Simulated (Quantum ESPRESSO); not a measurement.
# Si: band edges, effective masses and transport, part 4 of 5

Aim: where do the bands of Si have their extrema, how heavy are electrons and holes, and what Seebeck coefficient follows?

Quantum ESPRESSO 7.5; DFT PBEsol, scalar-relativistic, plane waves, GBRV ultrasoft pseudopotentials.

So far, gap on the ground-state mesh (eV): step 2 (a first look on a coarse mesh) 0.594; step 3 (relaxing the structure) 0.476. The relaxed cell has a = 5.432 Å (conventional setting).

## Step 6: Bands along a path

The levels are followed along a path through the zone.

A path through the symmetry points, for the eye.

bands.in reads:

```
 &control
  verbosity = 'high'
    calculation='bands',
    prefix='x',
    outdir='./tmp',
    pseudo_dir='./pseudo',
 /
 &system
  nbnd = 12
    ibrav=0,
    nat=2,
    ntyp=1,
    ecutwfc=40.0,
    ecutrho=240.0,
    occupations='fixed',
 /
 &electrons
  diago_full_acc = .true.
  diago_thr_init = 1.0d-9
    conv_thr=1.0d-12,
    mixing_beta=0.7,
    electron_maxstep=100,
 /
ATOMIC_SPECIES
 Si     28.0850  Si.upf
CELL_PARAMETERS angstrom
     0.000000000    2.716060276    2.716060276
     2.716060276    0.000000000    2.716060276
     2.716060276    2.716060276    0.000000000
ATOMIC_POSITIONS crystal
 Si     0.000000000   0.000000000   0.000000000
 Si     0.250000000   0.250000000   0.250000000
K_POINTS crystal
 50
   0.000000000  0.000000000  0.000000000 1
   0.062500000  0.000000000  0.062500000 1
   0.125000000  0.000000000  0.125000000 1
   0.187500000  0.000000000  0.187500000 1
   0.250000000  0.000000000  0.250000000 1
   0.312500000  0.000000000  0.312500000 1
   0.375000000  0.000000000  0.375000000 1
   0.437500000  0.000000000  0.437500000 1
      [... 42 more points cut here ...]
```

Launch:

```console
$ OMP_NUM_THREADS=1 mpirun -n 4 pw.x -nk 4 -in bands.in > bands.out
```

Log:

```text
[banner, memory and clock lines left out]
Program PWSCF v.7.5

     Atomic positions and unit cell read from directory:
     ./tmp/x.save/

     Message from routine setup:
     using ibrav=0 with symmetry is DISCOURAGED, use correct ibrav instead

     G-vector sticks info

     bravais-lattice index     =            0
     lattice parameter (alat)  =       7.2586  a.u.
     unit-cell volume          =     270.4237 (a.u.)^3
     number of atoms/cell      =            2
     number of atomic types    =            1
     number of electrons       =         8.00
     number of Kohn-Sham states=           12
     kinetic-energy cutoff     =      40.0000  Ry
     charge density cutoff     =     240.0000  Ry
     Exchange-correlation= SLA  PW   PSX  PSC
                           (   1   4  10   8   0   0   0)

     celldm(1)=   7.258607  celldm(2)=   0.000000  celldm(3)=   0.000000
     celldm(4)=   0.000000  celldm(5)=   0.000000  celldm(6)=   0.000000

     crystal axes: (cart. coord. in units of alat)
               a(1) = (   0.000000   0.707107   0.707107 )
               a(2) = (   0.707107   0.000000   0.707107 )
               a(3) = (   0.707107   0.707107   0.000000 )

     reciprocal axes: (cart. coord. in units 2 pi/alat)
               b(1) = ( -0.707107  0.707107  0.707107 )
               b(2) = (  0.707107 -0.707107  0.707107 )
               b(3) = (  0.707107  0.707107 -0.707107 )

     PseudoPot. # 1 for Si read from file:
     ./pseudo/Si.upf
     Pseudo is Ultrasoft + core correction, Zval =  4.0
     Using radial grid of  899 points,  6 beta functions with:
                l(1) =   0
                l(2) =   0
                l(3) =   1
                l(4) =   1
                l(5) =   2
                l(6) =   2
     Q(r) pseudized with  8 coefficients,  rinner =    0.900   0.900   0.900
                                                       0.900   0.900

     atomic species   valence    mass     pseudopotential
     Si                4.00    28.08500     Si( 1.00)

     48 Sym. Ops., with inversion, found (24 have fractional translation)

   Cartesian axes

     site n.     atom                  positions (alat units)
         1        Si     tau(   1) = (   0.0000000   0.0000000   0.0000000  )
         2        Si     tau(   2) = (   0.3535534   0.3535534   0.3535534  )

   Crystallographic axes

     site n.     atom                  positions (cryst. coord.)
         1        Si     tau(   1) = (  0.0000000  0.0000000  0.0000000  )
         2        Si     tau(   2) = (  0.2500000  0.2500000  0.2500000  )

     number of k points=    50
                       cart. coord. in units 2pi/alat
        k(    1) = (   0.0000000   0.0000000   0.0000000), wk =   0.0400000
        k(    2) = (   0.0000000   0.0883883   0.0000000), wk =   0.0400000
        k(    3) = (   0.0000000   0.1767767   0.0000000), wk =   0.0400000
        k(    4) = (  -0.0000000   0.2651650   0.0000000), wk =   0.0400000
        k(    5) = (   0.0000000   0.3535534   0.0000000), wk =   0.0400000
        k(    6) = (   0.0000000   0.4419417  -0.0000000), wk =   0.0400000
        [...]

                       cryst. coord.
        k(    1) = (   0.0000000   0.0000000   0.0000000), wk =   0.0400000
        k(    2) = (   0.0625000   0.0000000   0.0625000), wk =   0.0400000
        k(    3) = (   0.1250000   0.0000000   0.1250000), wk =   0.0400000
        k(    4) = (   0.1875000   0.0000000   0.1875000), wk =   0.0400000
        k(    5) = (   0.2500000   0.0000000   0.2500000), wk =   0.0400000
        k(    6) = (   0.3125000   0.0000000   0.3125000), wk =   0.0400000
        [...]

     Dense  grid:    16889 G-vectors     FFT dimensions: (  36,  36,  36)

     Smooth grid:     9305 G-vectors     FFT dimensions: (  32,  32,  32)

     Dynamical RAM for                 wfc:       0.21 MB

     Dynamical RAM for     wfc (w. buffer):       0.21 MB

     Dynamical RAM for           str. fact:       0.26 MB

     Dynamical RAM for           local pot:       0.00 MB

     Dynamical RAM for          nlocal pot:       0.63 MB

     Dynamical RAM for                qrad:       1.24 MB

     Dynamical RAM for          rho,v,vnew:       1.84 MB

     Dynamical RAM for           G-vectors:       1.04 MB

     Dynamical RAM for          h,s,v(r/c):       0.03 MB

     Dynamical RAM for          <psi|beta>:       0.01 MB

     Dynamical RAM for                 psi:       0.42 MB

     Dynamical RAM for                hpsi:       0.42 MB

     Dynamical RAM for                spsi:       0.42 MB

     Dynamical RAM for      wfcinit/wfcrot:       0.43 MB

     Dynamical RAM for           addusdens:      12.30 MB

     The potential is recalculated from file :
     ./tmp/x.save/charge-density

     Starting wfcs are    8 randomized atomic wfcs +    4 random wfcs

     Band Structure Calculation
     Davidson diagonalization with overlap

     Computing kpt #:     1  of    13 on this pool

     Computing kpt #:     2  of    13 on this pool

     Computing kpt #:     3  of    13 on this pool

     Computing kpt #:     4  of    13 on this pool

     Computing kpt #:     5  of    13 on this pool

     Computing kpt #:     6  of    13 on this pool

     Computing kpt #:     7  of    13 on this pool

     Computing kpt #:     8  of    13 on this pool

     Computing kpt #:     9  of    13 on this pool

     Computing kpt #:    10  of    13 on this pool

     Computing kpt #:    11  of    13 on this pool

     Computing kpt #:    12  of    13 on this pool

     Computing kpt #:    13  of    13 on this pool

     ethr =  1.00E-09,  avg # of iterations = 35.9

     End of band structure calculation

          k = 0.0000 0.0000 0.0000 (  1139 PWs)   bands (ev):

    -5.8430   6.1395   6.1395   6.1395   8.6600   8.6600   8.6600   9.4387
    13.8404  13.8404  13.8493  17.2412

          k = 0.0000 0.0884 0.0000 (  1183 PWs)   bands (ev):

    -5.7744   5.7157   5.8722   5.8722   8.4911   9.0109   9.0109   9.8427
    13.3363  13.9159  14.1528  17.3611

          k = 0.0000 0.1768 0.0000 (  1163 PWs)   bands (ev):

    -5.5694   4.7999   5.3224   5.3224   8.0856   9.8088   9.8088  10.4718
    12.5840  14.1423  14.9576  17.7182

          k =-0.0000 0.2652 0.0000 (  1170 PWs)   bands (ev):

    -5.2296   3.7315   4.7458   4.7458   7.6118  10.1163  10.7916  10.7916
    12.9647  14.5193  16.0797  18.2978

     [... levels at further points cut ...]
          k = 0.0000 0.7071 0.0000 (  1162 PWs)   bands (ev):

    -1.6877  -1.6877   3.2676   3.2676   6.7395   6.7395  16.1873  16.1873
    17.0733  17.0733  18.6304  18.6304

     XML data file, pseudopotentials, collected wavefunctions
```

Wall time 4.5 s (4 MPI ranks of Arm Neoverse N1, shared host); peak memory 0.08 GiB; 18 s of CPU time.

Electronic bands along the path, in eV, zero at the Fermi or highest occupied level of the dense run; v1 is the highest filled band, c1 the lowest empty one:

| point | v3 | v2 | v1 | c1 | c2 | c3 | c4 |
| --- | --- | --- | --- | --- | --- | --- | --- |
| Γ | 0.00 | 0.00 | 0.00 | 2.52 | 2.52 | 2.52 | 3.30 |
| halfway | -3.52 | -1.91 | -1.91 | 1.04 | 3.03 | 5.72 | 5.72 |
| X | -7.83 | -2.87 | -2.87 | 0.60 | 0.60 | 10.05 | 10.05 |
| halfway | -7.68 | -3.57 | -2.76 | 0.73 | 1.76 | 9.00 | 9.38 |
| U | -7.24 | -4.36 | -2.44 | 1.10 | 4.05 | 7.42 | 7.95 |
| jump to K | -7.24 | -4.36 | -2.44 | 1.10 | 4.05 | 7.42 | 7.95 |
| halfway | -4.21 | -2.82 | -0.74 | 2.91 | 3.78 | 4.06 | 5.61 |
| Γ | 0.00 | 0.00 | 0.00 | 2.52 | 2.52 | 2.52 | 3.30 |
| halfway | -3.95 | -0.77 | -0.77 | 1.96 | 3.46 | 3.46 | 6.83 |
| L | -7.01 | -1.20 | -1.20 | 1.46 | 3.28 | 3.28 | 7.52 |
| halfway | -6.81 | -3.49 | -2.18 | 3.00 | 3.05 | 5.86 | 7.04 |
| W | -7.66 | -3.90 | -3.90 | 4.18 | 4.18 | 4.94 | 4.94 |
| halfway | -7.75 | -3.46 | -3.46 | 1.88 | 1.88 | 7.78 | 7.78 |
| X | -7.83 | -2.87 | -2.87 | 0.60 | 0.60 | 10.05 | 10.05 |

The electronic bands as a text plot (rows in eV, shown from -7.8 to 3.3 only):

```
    3.1 |++   ++                +++++ ++ +++     +++++++    +
    2.6 |+                    ++   ++++++++          +
    2.1 | +++   ++      +   ++             ++       +
    1.7 |    +         +   +                 +++++++         +
    1.2 |     ++  +      ++                                   +
    0.7 |       ++ ++++++                                      ++
    0.3 |         +++
   -0.2 |**                      **********
   -0.6 | ***                   *    *  *  **
   -1.1 |                     **   **        *******
   -1.6 |  ***              **           **       ****
   -2.0 |     **           *     ****               * *
   -2.5 |    *  ***     ***                            *
   -3.0 |          *****        ***        *         *  *      **
   -3.4 |     **       *      **                      *  *   **
   -3.9 |               *                   *          *  ***
   -4.4 |                *****  *                       **
   -4.8 |       **                           **
   -5.3 |                     **
   -5.7 |         *
   -6.2 |                   **                 *
   -6.7 |          **      *                    *    ***
   -7.1 |                 *                      ****   **
   -7.6 |            *****                                *******
         Γ           X  U|K            Γ         L        W     X
```

On this path the gap is indirect, 0.47 eV, with the valence top at Γ and the conduction bottom between Γ and X. The least direct gap is 2.52 eV.

## Step 7: Search between mesh points

An extremum need not lie on a mesh point. Small steps around each candidate give slope and curvature, and a Newton step moves towards the true extremum.

bands.in reads:

```
 &control
  verbosity = 'high'
    calculation='bands',
    prefix='x',
    outdir='./tmp',
    pseudo_dir='./pseudo',
 /
 &system
  nbnd = 12
    ibrav=0,
    nat=2,
    ntyp=1,
    ecutwfc=40.0,
    ecutrho=240.0,
    occupations='fixed',
 /
 &electrons
  diago_full_acc = .true.
  diago_thr_init = 1.0d-9
    conv_thr=1.0d-12,
    mixing_beta=0.7,
    electron_maxstep=100,
 /
ATOMIC_SPECIES
 Si     28.0850  Si.upf
CELL_PARAMETERS angstrom
     0.000000000    2.716060276    2.716060276
     2.716060276    0.000000000    2.716060276
     2.716060276    2.716060276    0.000000000
ATOMIC_POSITIONS crystal
 Si     0.000000000   0.000000000   0.000000000
 Si     0.250000000   0.250000000   0.250000000
K_POINTS crystal
 19
   0.000000000  0.444444444  0.444444444 1
   0.000000000  0.468500706  0.468500706 1
   0.024056261  0.444444444  0.468500706 1
   0.024056261  0.468500706  0.444444444 1
   0.017010345  0.461454790  0.478465135 1
  -0.017010345  0.461454790  0.444444444 1
   0.017010345  0.478465135  0.461454790 1
  -0.017010345  0.444444444  0.461454790 1
   0.034020691  0.461454790  0.461454790 1
   0.000000000  0.427434099  0.461454790 1
   0.000000000  0.420388183  0.420388183 1
  -0.024056261  0.444444444  0.420388183 1
  -0.024056261  0.420388183  0.444444444 1
  -0.017010345  0.427434099  0.410423754 1
   0.017010345  0.427434099  0.444444444 1
  -0.017010345  0.410423754  0.427434099 1
   0.017010345  0.444444444  0.427434099 1
  -0.034020691  0.427434099  0.427434099 1
   0.000000000  0.461454790  0.427434099 1
```

Log:

```text
[banner, memory and clock lines left out]
Program PWSCF v.7.5

     Atomic positions and unit cell read from directory:
     ./tmp/x.save/

     Message from routine setup:
     using ibrav=0 with symmetry is DISCOURAGED, use correct ibrav instead

     G-vector sticks info

     bravais-lattice index     =            0
     lattice parameter (alat)  =       7.2586  a.u.
     unit-cell volume          =     270.4237 (a.u.)^3
     number of atoms/cell      =            2
     number of atomic types    =            1
     number of electrons       =         8.00
     number of Kohn-Sham states=           12
     kinetic-energy cutoff     =      40.0000  Ry
     charge density cutoff     =     240.0000  Ry
     Exchange-correlation= SLA  PW   PSX  PSC
                           (   1   4  10   8   0   0   0)

     celldm(1)=   7.258607  celldm(2)=   0.000000  celldm(3)=   0.000000
     celldm(4)=   0.000000  celldm(5)=   0.000000  celldm(6)=   0.000000

     crystal axes: (cart. coord. in units of alat)
               a(1) = (   0.000000   0.707107   0.707107 )
               a(2) = (   0.707107   0.000000   0.707107 )
               a(3) = (   0.707107   0.707107   0.000000 )

     reciprocal axes: (cart. coord. in units 2 pi/alat)
               b(1) = ( -0.707107  0.707107  0.707107 )
               b(2) = (  0.707107 -0.707107  0.707107 )
               b(3) = (  0.707107  0.707107 -0.707107 )

     PseudoPot. # 1 for Si read from file:
     ./pseudo/Si.upf
     Pseudo is Ultrasoft + core correction, Zval =  4.0
     Using radial grid of  899 points,  6 beta functions with:
                l(1) =   0
                l(2) =   0
                l(3) =   1
                l(4) =   1
                l(5) =   2
                l(6) =   2
     Q(r) pseudized with  8 coefficients,  rinner =    0.900   0.900   0.900
                                                       0.900   0.900

     atomic species   valence    mass     pseudopotential
     Si                4.00    28.08500     Si( 1.00)

     48 Sym. Ops., with inversion, found (24 have fractional translation)

   Cartesian axes

     site n.     atom                  positions (alat units)
         1        Si     tau(   1) = (   0.0000000   0.0000000   0.0000000  )
         2        Si     tau(   2) = (   0.3535534   0.3535534   0.3535534  )

   Crystallographic axes

     site n.     atom                  positions (cryst. coord.)
         1        Si     tau(   1) = (  0.0000000  0.0000000  0.0000000  )
         2        Si     tau(   2) = (  0.2500000  0.2500000  0.2500000  )

     number of k points=    19
                       cart. coord. in units 2pi/alat
        k(    1) = (   0.6285394   0.0000000  -0.0000000), wk =   0.1052632
        k(    2) = (   0.6625601  -0.0000000   0.0000000), wk =   0.1052632
        k(    3) = (   0.6285394   0.0340207  -0.0000000), wk =   0.1052632
        k(    4) = (   0.6285394  -0.0000000   0.0340207), wk =   0.1052632
        k(    5) = (   0.6525956   0.0240563   0.0000000), wk =   0.1052632
        k(    6) = (   0.6525956  -0.0240563   0.0000000), wk =   0.1052632
        [...]

                       cryst. coord.
        k(    1) = (   0.0000000   0.4444444   0.4444444), wk =   0.1052632
        k(    2) = (  -0.0000000   0.4685007   0.4685007), wk =   0.1052632
        k(    3) = (   0.0240563   0.4444444   0.4685007), wk =   0.1052632
        k(    4) = (   0.0240563   0.4685007   0.4444444), wk =   0.1052632
        k(    5) = (   0.0170103   0.4614548   0.4784651), wk =   0.1052632
        k(    6) = (  -0.0170103   0.4614548   0.4444444), wk =   0.1052632
        [...]

     Dense  grid:    16889 G-vectors     FFT dimensions: (  36,  36,  36)

     Smooth grid:     9305 G-vectors     FFT dimensions: (  32,  32,  32)

     Dynamical RAM for                 wfc:       0.21 MB

     Dynamical RAM for     wfc (w. buffer):       0.21 MB

     Dynamical RAM for           str. fact:       0.26 MB

     Dynamical RAM for           local pot:       0.00 MB

     Dynamical RAM for          nlocal pot:       0.63 MB

     Dynamical RAM for                qrad:       1.24 MB

     Dynamical RAM for          rho,v,vnew:       1.84 MB

     Dynamical RAM for           G-vectors:       1.04 MB

     Dynamical RAM for          h,s,v(r/c):       0.03 MB

     Dynamical RAM for          <psi|beta>:       0.01 MB

     Dynamical RAM for                 psi:       0.42 MB

     Dynamical RAM for                hpsi:       0.42 MB

     Dynamical RAM for                spsi:       0.42 MB

     Dynamical RAM for      wfcinit/wfcrot:       0.43 MB

     Dynamical RAM for           addusdens:      12.30 MB

     The potential is recalculated from file :
     ./tmp/x.save/charge-density

     Starting wfcs are    8 randomized atomic wfcs +    4 random wfcs

     Band Structure Calculation
     Davidson diagonalization with overlap

     Computing kpt #:     1  of     5 on this pool

     Computing kpt #:     2  of     5 on this pool

     Computing kpt #:     3  of     5 on this pool

     Computing kpt #:     4  of     5 on this pool

     Computing kpt #:     5  of     5 on this pool

     ethr =  1.00E-09,  avg # of iterations = 36.3

     End of band structure calculation

          k = 0.6285 0.0000-0.0000 (  1154 PWs)   bands (ev):

    -2.5156  -0.7956   3.3165   3.3165   6.6155   7.0105  15.4348  15.4348
    17.6334  17.8411  17.8411  18.1442

          k = 0.6626-0.0000 0.0000 (  1162 PWs)   bands (ev):

    -2.1658  -1.1890   3.2833   3.2833   6.6518   6.8745  15.8579  15.8579
    17.4084  17.4084  18.0513  18.5709

          k = 0.6285 0.0340-0.0000 (  1154 PWs)   bands (ev):

    -2.5097  -0.7958   3.2790   3.2920   6.6762   7.0637  15.2577  15.4338
    17.6056  17.7103  17.7900  18.3021

          k = 0.6285-0.0000 0.0340 (  1154 PWs)   bands (ev):

    -2.5097  -0.7958   3.2790   3.2920   6.6762   7.0637  15.2577  15.4338
    17.6056  17.7103  17.7900  18.3021

     [... levels at further points cut ...]
          k = 0.6285-0.0241 0.0241 (  1154 PWs)   bands (ev):

    -2.5098  -0.7958   3.2476   3.3246   6.6701   7.0688  15.3343  15.3516
    17.6751  17.6958  17.7547  18.2732

     XML data file, pseudopotentials, collected wavefunctions
```

Run time: 2.2 s. Hardware: 4 MPI ranks; peak memory 0.08 GiB; 8.7 s of CPU time.

## Step 8: Locating the extrema

bands.in reads:

```
 &control
  verbosity = 'high'
    calculation='bands',
    prefix='x',
    outdir='./tmp',
    pseudo_dir='./pseudo',
 /
 &system
  nbnd = 12
    ibrav=0,
    nat=2,
    ntyp=1,
    ecutwfc=40.0,
    ecutrho=240.0,
    occupations='fixed',
 /
 &electrons
  diago_full_acc = .true.
  diago_thr_init = 1.0d-9
    conv_thr=1.0d-12,
    mixing_beta=0.7,
    electron_maxstep=100,
 /
ATOMIC_SPECIES
 Si     28.0850  Si.upf
CELL_PARAMETERS angstrom
     0.000000000    2.716060276    2.716060276
     2.716060276    0.000000000    2.716060276
     2.716060276    2.716060276    0.000000000
ATOMIC_POSITIONS crystal
 Si     0.000000000   0.000000000   0.000000000
 Si     0.250000000   0.250000000   0.250000000
K_POINTS crystal
 19
   0.000000000  0.425271625  0.425271625 1
   0.000000000  0.433290379  0.433290379 1
   0.008018754  0.425271625  0.433290379 1
   0.008018754  0.433290379  0.425271625 1
   0.005670115  0.430941740  0.436611855 1
  -0.005670115  0.430941740  0.425271625 1
   0.005670115  0.436611855  0.430941740 1
  -0.005670115  0.425271625  0.430941740 1
   0.011340230  0.430941740  0.430941740 1
   0.000000000  0.419601510  0.430941740 1
   0.000000000  0.417252871  0.417252871 1
  -0.008018754  0.425271625  0.417252871 1
  -0.008018754  0.417252871  0.425271625 1
  -0.005670115  0.419601510  0.413931395 1
   0.005670115  0.419601510  0.425271625 1
  -0.005670115  0.413931395  0.419601510 1
   0.005670115  0.425271625  0.419601510 1
  -0.011340230  0.419601510  0.419601510 1
   0.000000000  0.430941740  0.419601510 1
```

Log:

```text
[banner, memory and clock lines left out]
Program PWSCF v.7.5

     Atomic positions and unit cell read from directory:
     ./tmp/x.save/

     Message from routine setup:
     using ibrav=0 with symmetry is DISCOURAGED, use correct ibrav instead

     G-vector sticks info

     bravais-lattice index     =            0
     lattice parameter (alat)  =       7.2586  a.u.
     unit-cell volume          =     270.4237 (a.u.)^3
     number of atoms/cell      =            2
     number of atomic types    =            1
     number of electrons       =         8.00
[...]
17.4468  17.9369  18.0515  18.0515

          k = 0.6014 0.0113-0.0000 (  1152 PWs)   bands (ev):

    -2.7834  -0.4755   3.3516   3.3535   6.6120   7.1456  15.0584  15.0789
    17.3256  17.7900  18.1726  18.2091

          k = 0.6014-0.0000 0.0113 (  1152 PWs)   bands (ev):

    -2.7834  -0.4755   3.3516   3.3535   6.6120   7.1456  15.0584  15.0789
    17.3256  17.7900  18.1726  18.2091

     [... levels at further points cut ...]
          k = 0.6014-0.0080 0.0080 (  1152 PWs)   bands (ev):

    -2.7834  -0.4755   3.3483   3.3569   6.6120   7.1456  15.0680  15.0692
    17.3259  17.7896  18.1893  18.1924

     XML data file, pseudopotentials, collected wavefunctions
```

Elapsed: 2.2 s, on 4 MPI ranks; peak memory 0.08 GiB.

[end of part 4 of 5]

[Launcher and loader lines and one remark on files are left out of these logs.]

[Logs are printed without paths, hosts, clocks, repeated set-up lines and the standing remarks that a program may print on its own settings, such as how far it seeks lower states.]

[Hosts, paths, dates, database ids (printed as entryN), source tags and the programs' standing remarks are cut or masked in the printed files.]
